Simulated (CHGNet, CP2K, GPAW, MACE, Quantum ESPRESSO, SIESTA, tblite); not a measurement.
# Predicting plane-wave site energies from GPAW dzp, PBE: a vacancy of Si in Σ13 (320)[001] symmetric tilt boundary in Si with 25 % Ge, 4 of 14 solute atoms at the boundaries (56 atoms)

The cell holds 56 atoms: 14 Ge and 42 Si. Its edges and angles: a = 5.541 Å, b = 10.367 Å, c = 21.872 Å, α = 90.0°, β = 90.0°, γ = 74.5°. It derives from Si. Two grains of Si, mirror images, two boundaries a cell, the joint chosen and relaxed with the MACE-MP-0b2 potential; the cell scaled by Vegard's rule for 14 Ge among 56 atoms, 4 of them put at random on the 28 sites nearest the other grain and the rest on the 28 sites farthest from it; atoms relaxed with that potential at fixed cell. Lattice constants are starting values near those of PBE. Then the atoms were relaxed with MACE MP-0b3 medium in the fixed cell. Regions: lower grain, 28 atoms (9 Ge and 19 Si); upper grain, 28 atoms (23 Si and 5 Ge).

Calculated with Quantum ESPRESSO 7.5: PBE; plane waves, SSSP efficiency, 45/360 Ry; k-points Γ. The cheaper level is PBE; dzp orbitals, PAW, h 0.18 Å; k-points Γ. Each row is one cell with a vacancy of Si, relaxed with MACE MP-0b3 medium; both levels solve the same cells, and energies are counted from site Si24 at each level.

| energy from GPAW dzp, PBE (eV) | energy from plane waves (eV) | site |
| --- | --- | --- |
| 0.000 | 0 | Si24 |
| 0.384 | ? | ? |
| 0.478 | 0.4615 | Si33 |
| 0.909 | 0.9347 | Si45 |
| 1.103 | 1.096 | Si46 |

**Question.** Fit a straight line to the rows given and interpolate to the withheld row.

Worked fit:

Take u as the energy from GPAW dzp, PBE and v as that from plane waves.

```
  u (eV)    v (eV)
       0         0
0.477602  0.461532
0.909494  0.934719
 1.10343   1.09564
```

With n = 4: mean u = 0.622631, mean v = 0.622973, Σ(u − ū)² = 0.72216, Σ(u − ū)(v − v̄) = 0.72798. Slope b = 0.72798 / 0.72216 = 1.0081; intercept a = v̄ − b ū = -0.0046783.

At the withheld site u = 0.3839, and v = a + b u.

Prediction at 0.384: 0.3823 eV. The run gave 0.4047 eV, so the fit is low by 0.022 eV (5.5 % of the value).

The slope of 1.0 says that GPAW dzp, PBE spreads the sites about as widely as plane waves do. Taken as it stands, without the line, its value misses the withheld site by 0.021 eV. Among the rows given, the largest miss of the fit is at 0.909, by 0.023 eV (2.1 % of the range of the table).

Limits: Few sites, one cell. The geometries are those of MACE MP-0b3 medium, not of DFT.

Measured cost of this study's runs, whether or not they are used above, on shared hosts:

| program | run | level | formula | atoms | k-mesh | basis | hardware | runs | wall time |
| --- | --- | --- | --- | --- | --- | --- | --- | --- | --- |
| Quantum ESPRESSO's pw.x | SCF | PBE | Si3Ge | 56 | 1×1×1 | – | 4 MPI ranks of AMD EPYC 9B45 (Zen 5) | 1 | 70 s |
| Quantum ESPRESSO's pw.x | SCF | PBE | Si41Ge14 | 55 | 1×1×1 | – | 4 MPI ranks of AMD EPYC 9B45 (Zen 5) | 5 | 65 to 69 s each |

[Logs are printed without paths, hosts, clocks, repeated set-up lines and the standing remarks that a program may print on its own settings, such as how far it seeks lower states.]

[Hosts, paths, dates, database ids (printed as entryN), source tags and the programs' standing remarks are cut or masked in the printed files.]
